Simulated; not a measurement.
# Photoemission of amorphous SiO, part 4 of 7

Aim: make a small model of amorphous SiO and see how disorder spreads its core levels and valence spectrum.

DFT, LDA, plane-wave PAW, default files, scalar-relativistic.

So far. Step 4 (Dynamics at 1870 K): Beyond half the shortest lattice vector, 4.0 Å, g(r) counts periodic images.

### 5. Dynamics at 300 K

A short run with the thermostat set to 300 K, starting from rest and too brief to equilibrate, lets it settle further; the cutoff and mesh are cut down, since only a plausible structure is wanted.

Contents of input.yaml:

```yaml
crystal:
  lattice:
    - [7.9933902033, 0.0, 0.0]
    - [0.0, 7.9933902033, 0.0]
    - [0.0, 0.0, 7.9933902033]
  atoms:
    - { symbol: Si, position: [0.0886371504, 0.5700207102, 0.8085091328] }
    - { symbol: Si, position: [0.6893075813, 0.082930487, 0.477823815] }
    - { symbol: Si, position: [0.4765624914, 0.3351060604, 0.7013686973] }
    - { symbol: Si, position: [0.1926751447, 0.3551659318, 0.1671691252] }
    - { symbol: Si, position: [0.5226315865, 0.6954558518, 0.6334578315] }
    - { symbol: Si, position: [0.8886794824, 0.206988078, -0.0972824862] }
    - { symbol: Si, position: [1.0809348703, 0.7460315326, 0.1756457729] }
    - { symbol: Si, position: [1.0870586967, -0.0021653851, 0.3679486045] }
    - { symbol: Si, position: [0.2590248356, 0.8576507296, 0.6908049502] }
    - { symbol: Si, position: [0.7948016954, 0.8001064429, 0.2818016174] }
    - { symbol: Si, position: [0.2930988259, 0.8988632824, 0.0525169341] }
    - { symbol: Si, position: [0.5695861489, 0.6332094759, 0.990058573] }
    - { symbol: Si, position: [0.5974575687, 0.1059907969, 0.199217743] }
    - { symbol: Si, position: [0.7912541825, 0.428441037, 0.6121661025] }
    - { symbol: Si, position: [0.482227468, 0.3608236594, 0.1821200701] }
    - { symbol: O, position: [0.9675937402, 0.5185931499, 0.6435791006] }
    - { symbol: O, position: [1.2130086565, 0.9820927321, 0.5270088284] }
    - { symbol: O, position: [0.3759115307, 0.7210515557, -0.0054598952] }
    - { symbol: O, position: [0.5310627055, 0.434483313, -0.010146358] }
    - { symbol: O, position: [1.0852459768, 0.3264075812, -0.039933731] }
    - { symbol: O, position: [0.7365477997, 1.1515304177, 0.0200127344] }
    - { symbol: O, position: [1.1342304939, 0.1792555957, 0.2334685548] }
    - { symbol: O, position: [0.2554083006, 0.9712170663, 0.8743094932] }
    - { symbol: O, position: [0.4530633319, 0.9931765963, 0.1181869123] }
    - { symbol: O, position: [0.8210005829, 0.2677286549, 0.5072458589] }
    - { symbol: O, position: [0.6205806478, 0.7059089694, 0.8053334682] }
    - { symbol: O, position: [0.6488440307, 0.5761776973, 0.5118776017] }
    - { symbol: O, position: [0.7016542249, 0.6799081679, 0.1381395187] }
    - { symbol: O, position: [0.3844164403, 0.5112858531, 0.6570972653] }
    - { symbol: O, position: [1.1559836646, 0.551817594, 0.2246743229] }
kpoints:
  mp_grid: { grid: [1, 1, 1] }
scf:
  occupations: { method: fermi_dirac, width: 0.1 }
  n_extra_bands: 21
hamiltonian:
  xc: lda
  pseudopotentials: { kind: paw }
output:
  forces: true
basis:
  ecutwfc: 320
md:
  timestep: 1.5
  n_steps: 80
  ensemble: nvt_langevin
  temperature: 300
  seed: 0
```

Started as:

```console
dft run input.yaml --threads 3 --pin off --max-ram 8192MiB --backend cpu --events-out ev --progress --plain --runs-dir out
```

Numbers of over 12 decimals in the logs are rounded to 6 here.

Output:

```text
[...]
Crystal: 30 atoms, lattice volume = 510.732 Å³
Basis set: ecut = 320 eV, 6619 PW (Γ)
Bands: 96, of which v1, the nominal top of the filled ones, is band 75 counted from 1 (74 counted from 0)
Symmetry: 1 space group operations
k-points: 1
[...]
SCF iter   1: F=—  HF=-17456.681067 eV  |F-HF|=—  |Δ(HF+E_count)|=         —  Δρ=1.75e-2  dr2=1.54e0  ethr=1.77e-3  ⟨swp⟩=8.0  Hψ=499  notcnv=0  defer=1
[...]
SCF iter  13: F=-17456.368803 eV  HF=-17456.368803 eV  |F-HF|=1.51e-8  |Δ(HF+E_count)|=   5.86e-9  Δρ=1.70e-6  dr2=1.99e-8  ethr=2.00e-11  ⟨swp⟩=4.0  Hψ=320  notcnv=0
SCF 1 converged in 13 iterations: F = -17456.368803 eV  dr2 = 1.99e-8
[...]
md step     0: t =     0.00 fs  T =     0.0 K  F+E_penalty+E_count = -17456.36880275 eV  E_kin = 0.000000 eV  (13 SCF iters)
[...]
SCF iter   8: F=-17456.446079 eV  HF=-17456.446079 eV  |F-HF|=1.31e-8  |Δ(HF+E_count)|=   6.66e-9  Δρ=1.36e-6  dr2=1.72e-8  ethr=1.43e-11  ⟨swp⟩=4.0  Hψ=303  notcnv=0
SCF 2 converged in 8 iterations: F = -17456.446079 eV  dr2 = 1.72e-8
md step     1: t =     1.50 fs  T =    26.7 K  F+E_penalty+E_count = -17456.44607877 eV  E_kin = 0.103505 eV  (8 SCF iters)
[...]
SCF iter   9: F=-17456.667300 eV  HF=-17456.667300 eV  |F-HF|=2.28e-8  |Δ(HF+E_count)|=   1.61e-8  Δρ=1.94e-6  dr2=2.89e-8  ethr=2.00e-11  ⟨swp⟩=3.0  Hψ=343  notcnv=0
SCF 3 converged in 9 iterations: F = -17456.667300 eV  dr2 = 2.89e-8
md step     2: t =     3.00 fs  T =    92.0 K  F+E_penalty+E_count = -17456.66730000 eV  E_kin = 0.356705 eV  (9 SCF iters)
[... from here on, the SCF cycles and remarks between the steps are left out ...]
md step     3: t =     4.50 fs  T =   180.1 K  F+E_penalty+E_count = -17456.99335978 eV  E_kin = 0.698380 eV  (10 SCF iters)
md step     4: t =     6.00 fs  T =   286.2 K  F+E_penalty+E_count = -17457.36988208 eV  E_kin = 1.109845 eV  (10 SCF iters)
md step     5: t =     7.50 fs  T =   389.2 K  F+E_penalty+E_count = -17457.74182332 eV  E_kin = 1.509413 eV  (7 SCF iters)
md step     6: t =     9.00 fs  T =   483.7 K  F+E_penalty+E_count = -17458.06276514 eV  E_kin = 1.875629 eV  (7 SCF iters)
md step     7: t =    10.50 fs  T =   563.1 K  F+E_penalty+E_count = -17458.30064635 eV  E_kin = 2.183697 eV  (7 SCF iters)
md step     8: t =    12.00 fs  T =   566.2 K  F+E_penalty+E_count = -17458.43927446 eV  E_kin = 2.195506 eV  (8 SCF iters)
md step     9: t =    13.50 fs  T =   552.7 K  F+E_penalty+E_count = -17458.48937565 eV  E_kin = 2.143348 eV  (8 SCF iters)
md step    10: t =    15.00 fs  T =   573.4 K  F+E_penalty+E_count = -17458.46796265 eV  E_kin = 2.223375 eV  (11 SCF iters)
md step    11: t =    16.50 fs  T =   568.7 K  F+E_penalty+E_count = -17458.40134627 eV  E_kin = 2.205171 eV  (6 SCF iters)
md step    12: t =    18.00 fs  T =   536.2 K  F+E_penalty+E_count = -17458.32058988 eV  E_kin = 2.079447 eV  (6 SCF iters)
md step    13: t =    19.50 fs  T =   519.6 K  F+E_penalty+E_count = -17458.26720865 eV  E_kin = 2.014921 eV  (8 SCF iters)
md step    14: t =    21.00 fs  T =   520.7 K  F+E_penalty+E_count = -17458.27461241 eV  E_kin = 2.019026 eV  (8 SCF iters)
md step    15: t =    22.50 fs  T =   553.6 K  F+E_penalty+E_count = -17458.36553155 eV  E_kin = 2.146691 eV  (7 SCF iters)
md step    16: t =    24.00 fs  T =   585.5 K  F+E_penalty+E_count = -17458.53911159 eV  E_kin = 2.270589 eV  (7 SCF iters)
md step    17: t =    25.50 fs  T =   638.8 K  F+E_penalty+E_count = -17458.77992348 eV  E_kin = 2.477197 eV  (6 SCF iters)
md step    18: t =    27.00 fs  T =   658.5 K  F+E_penalty+E_count = -17459.05096938 eV  E_kin = 2.553708 eV  (7 SCF iters)
md step    19: t =    28.50 fs  T =   732.2 K  F+E_penalty+E_count = -17459.31653703 eV  E_kin = 2.839343 eV  (7 SCF iters)
md step    20: t =    30.00 fs  T =   786.1 K  F+E_penalty+E_count = -17459.53533781 eV  E_kin = 3.048457 eV  (11 SCF iters)
md step    21: t =    31.50 fs  T =   819.1 K  F+E_penalty+E_count = -17459.66443183 eV  E_kin = 3.176113 eV  (6 SCF iters)
md step    22: t =    33.00 fs  T =   799.7 K  F+E_penalty+E_count = -17459.68445858 eV  E_kin = 3.101011 eV  (6 SCF iters)
md step    23: t =    34.50 fs  T =   752.9 K  F+E_penalty+E_count = -17459.60558588 eV  E_kin = 2.919714 eV  (6 SCF iters)
md step    24: t =    36.00 fs  T =   704.9 K  F+E_penalty+E_count = -17459.47004877 eV  E_kin = 2.733448 eV  (7 SCF iters)
md step    25: t =    37.50 fs  T =   656.7 K  F+E_penalty+E_count = -17459.33039136 eV  E_kin = 2.546437 eV  (7 SCF iters)
md step    26: t =    39.00 fs  T =   602.6 K  F+E_penalty+E_count = -17459.23468273 eV  E_kin = 2.336794 eV  (6 SCF iters)
md step    27: t =    40.50 fs  T =   592.1 K  F+E_penalty+E_count = -17459.22736548 eV  E_kin = 2.296029 eV  (7 SCF iters)
md step    28: t =    42.00 fs  T =   609.0 K  F+E_penalty+E_count = -17459.32184623 eV  E_kin = 2.361413 eV  (6 SCF iters)
md step    29: t =    43.50 fs  T =   636.3 K  F+E_penalty+E_count = -17459.48007625 eV  E_kin = 2.467330 eV  (6 SCF iters)
md step    30: t =    45.00 fs  T =   670.2 K  F+E_penalty+E_count = -17459.65791623 eV  E_kin = 2.598921 eV  (10 SCF iters)
md step    31: t =    46.50 fs  T =   671.7 K  F+E_penalty+E_count = -17459.81573151 eV  E_kin = 2.604879 eV  (6 SCF iters)
md step    32: t =    48.00 fs  T =   681.8 K  F+E_penalty+E_count = -17459.92940777 eV  E_kin = 2.644038 eV  (7 SCF iters)
md step    33: t =    49.50 fs  T =   660.6 K  F+E_penalty+E_count = -17459.98387399 eV  E_kin = 2.561556 eV  (6 SCF iters)
md step    34: t =    51.00 fs  T =   623.4 K  F+E_penalty+E_count = -17459.96913163 eV  E_kin = 2.417347 eV  (7 SCF iters)
md step    35: t =    52.50 fs  T =   594.2 K  F+E_penalty+E_count = -17459.90676135 eV  E_kin = 2.304072 eV  (7 SCF iters)
md step    36: t =    54.00 fs  T =   574.5 K  F+E_penalty+E_count = -17459.83520617 eV  E_kin = 2.227914 eV  (7 SCF iters)
md step    37: t =    55.50 fs  T =   546.5 K  F+E_penalty+E_count = -17459.79990059 eV  E_kin = 2.119181 eV  (7 SCF iters)
md step    38: t =    57.00 fs  T =   564.5 K  F+E_penalty+E_count = -17459.83356278 eV  E_kin = 2.188874 eV  (7 SCF iters)
md step    39: t =    58.50 fs  T =   611.5 K  F+E_penalty+E_count = -17459.93252614 eV  E_kin = 2.371269 eV  (7 SCF iters)
[...]
md step    64: t =    96.00 fs  T =   461.3 K  F+E_penalty+E_count = -17460.50221930 eV  E_kin = 1.789003 eV  (7 SCF iters)
md step    65: t =    97.50 fs  T =   503.1 K  F+E_penalty+E_count = -17460.61443441 eV  E_kin = 1.951095 eV  (7 SCF iters)
md step    66: t =    99.00 fs  T =   511.6 K  F+E_penalty+E_count = -17460.72730593 eV  E_kin = 1.983822 eV  (6 SCF iters)
md step    67: t =   100.50 fs  T =   529.8 K  F+E_penalty+E_count = -17460.83814939 eV  E_kin = 2.054474 eV  (6 SCF iters)
md step    68: t =   102.00 fs  T =   553.6 K  F+E_penalty+E_count = -17460.93443298 eV  E_kin = 2.146564 eV  (5 SCF iters)
md step    69: t =   103.50 fs  T =   538.8 K  F+E_penalty+E_count = -17460.99873586 eV  E_kin = 2.089253 eV  (6 SCF iters)
md step    70: t =   105.00 fs  T =   558.3 K  F+E_penalty+E_count = -17461.03245307 eV  E_kin = 2.165022 eV  (9 SCF iters)
md step    71: t =   106.50 fs  T =   553.7 K  F+E_penalty+E_count = -17461.04349486 eV  E_kin = 2.147008 eV  (6 SCF iters)
md step    72: t =   108.00 fs  T =   553.5 K  F+E_penalty+E_count = -17461.04510095 eV  E_kin = 2.146429 eV  (6 SCF iters)
md step    73: t =   109.50 fs  T =   573.7 K  F+E_penalty+E_count = -17461.05089434 eV  E_kin = 2.224670 eV  (6 SCF iters)
md step    74: t =   111.00 fs  T =   591.8 K  F+E_penalty+E_count = -17461.07282197 eV  E_kin = 2.294936 eV  (6 SCF iters)
SCF iter   1: F=—  HF=-17461.113850 eV  |F-HF|=—  |Δ(HF+E_count)|=         —  Δρ=2.22e-4  dr2=2.01e-4  ethr=1.72e-6  ⟨swp⟩=3.0  Hψ=257  notcnv=0  defer=6
[...]
SCF iter   6: F=-17461.113774 eV  HF=-17461.113774 eV  |F-HF|=8.28e-9  |Δ(HF+E_count)|=   2.52e-9  Δρ=2.09e-6  dr2=2.12e-8  ethr=2.00e-11  ⟨swp⟩=4.0  Hψ=318  notcnv=0
SCF 76 converged in 6 iterations: F = -17461.113774 eV  dr2 = 2.12e-8
md step    75: t =   112.50 fs  T =   596.4 K  F+E_penalty+E_count = -17461.11377441 eV  E_kin = 2.312684 eV  (6 SCF iters)
SCF iter   1: F=—  HF=-17461.171189 eV  |F-HF|=—  |Δ(HF+E_count)|=         —  Δρ=1.88e-4  dr2=1.22e-4  ethr=1.34e-6  ⟨swp⟩=3.0  Hψ=228  notcnv=0  defer=6
[...]
SCF iter   2: F=—  HF=-17461.171145 eV  |F-HF|=—  |Δ(HF+E_count)|=   4.42e-5  Δρ=7.97e-5  dr2=2.05e-5  ethr=8.
```

Wall time 69 s (3 threads of Intel Xeon at 2.80GHz (Skylake/Cascade Lake), shared host); peak memory 0.41 GiB; 2.6 min of CPU time.

The trajectory, sampled:

```
time (fs)  T (K)  potential (meV/atom)
      0.0      0                   0.0
      7.5    389                 -45.8
     16.5    569                 -67.8
     24.0    586                 -72.3
     31.5    819                -109.9
     40.5    592                 -95.3
     48.0    682                -118.7
     55.5    546                -114.4
     64.5    680                -132.7
     72.0    568                -130.3
     79.5    519                -127.3
     88.5    442                -128.9
     96.0    461                -137.8
    103.5    539                -154.3
    112.5    596                -158.2
    120.0    691                -166.9
```

Mean square displacement at the end: Si 0.21 Å², O 0.17 Å².

Positions (Å) and forces (eV/Å) at 120.0 fs:

```xyz
30
Lattice="7.993 0.000 0.000 0.000 7.993 0.000 0.000 0.000 7.993" Properties=species:S:1:pos:R:3:forces:R:3 pbc="T T T"
Si    0.747    4.877    6.223    0.191    0.030   -0.066
Si    6.267    0.610    3.404    0.034    0.815   -0.033
Si    4.318    2.775    6.237   -0.901    0.934   -0.021
Si    1.197    2.955    1.126   -0.125    1.012   -0.187
Si    4.191    5.492    5.075    1.547    0.010    0.025
Si    7.008    1.682   -0.946    0.036   -0.587    0.658
Si    8.582    6.191    1.334    1.845   -1.135    0.212
Si    8.624    0.187    2.863   -0.482    1.897   -0.546
Si    2.002    6.859    5.176   -0.294    0.646    1.395
Si    6.531    6.463    2.088   -1.195    1.143    0.826
Si    2.504    7.030    0.253   -0.180   -1.062   -0.466
Si    4.674    5.288    7.931   -0.267   -0.383    0.578
Si    4.925    0.833    1.405   -0.679    0.042    0.083
Si    6.168    3.481    4.789    2.082   -0.291    0.598
Si    3.432    2.557    0.550    1.447   -0.708   -0.446
O     7.680    4.132    5.259   -1.028   -0.593    0.014
O     9.388    8.171    4.315    1.058   -0.864    0.391
O     3.081    5.463    0.174    0.247    0.824   -0.460
O     4.745    3.624    0.037   -0.628   -0.530   -1.482
O     8.166    2.434   -0.045   -0.258    0.679   -0.297
O     6.024    8.951    0.188    0.505    0.407   -0.907
O     9.093    1.752    2.181    0.113   -1.807    1.383
O     2.274    7.599    6.735    0.065   -0.403   -0.861
O     3.795    7.648    1.020    0.274    0.594    0.265
O     6.473    2.369    3.702   -0.121   -1.382   -0.538
O     5.125    5.890    6.504   -0.563   -0.296   -0.346
O     5.514    4.791    4.138   -2.271    1.683    0.387
O     5.557    5.468    1.255   -0.092    0.424   -0.484
O     3.368    4.135    5.611    0.337   -0.782    0.401
O     9.094    4.531    1.636   -0.695   -0.316   -0.076
```

From the last frames. Table of pair distribution g(r) by r; read off at these points:

```
r (Å)   Si–Si   Si–O    O–O
 0.03       0      0      0
 0.24       0      0      0
 0.38       0      0      0
 0.59       0      0      0
 0.80       0      0      0
 1.01       0      0      0
 1.15       0      0      0
 1.36       0      0      0
 1.57       0   4.69      0
 1.78       0   5.38      0
 1.92       0      0      0
 2.13       0      0      0
 2.34    2.12      0  0.941
 2.41    2.33      0  0.665
 2.48    1.99      0   1.26
 2.55    2.38      0   1.59
 2.69  0.0890  0.134   4.99
 2.90   0.690  0.307   1.15
 3.04    2.86  0.314  0.628
 3.11   0.600   2.43  0.400
 3.25    2.26   1.65      0
 3.46   0.700  0.889      0
 3.67   0.622  0.694   1.92
 3.81   0.311   1.04  0.622
 4.02   0.519   1.04  0.439
 4.23    1.19   1.78   1.41
 4.44    2.16  0.949  0.491
 4.58    1.35   1.34   1.45
 4.79    1.07  0.788  0.675
 5.00    1.01   1.19  0.516
 5.21   0.713  0.880  0.904
 5.35    1.24   1.08  0.722
 5.56   0.543   1.15   1.65
```

Beyond half the shortest lattice vector, 4.0 Å, g(r) counts periodic images.

Numbers from this step:

| Property | Result |
| --- | --- |
| free energy | -17461.3752 eV |
| energy at zero smearing | -17461.3669 eV |
| smearing term TS | 0.01658 eV |
| Fermi energy | 4.470 eV |
| gap by band count | 1.053 eV |

(Continued in part 5 of 7.)

[Logs are printed without paths, hosts, clocks, repeated set-up lines and the standing remarks that a program may print on its own settings, such as how far it seeks lower states.]

[Hosts, paths, dates, database ids (printed as entryN), source tags and the programs' standing remarks are cut or masked in the printed files.]

[Maps of the electrostatic potential energy from the program leave out the sawtooth potential of an applied field or a dipole correction, so their vacuum need not be flat; work functions include it.]
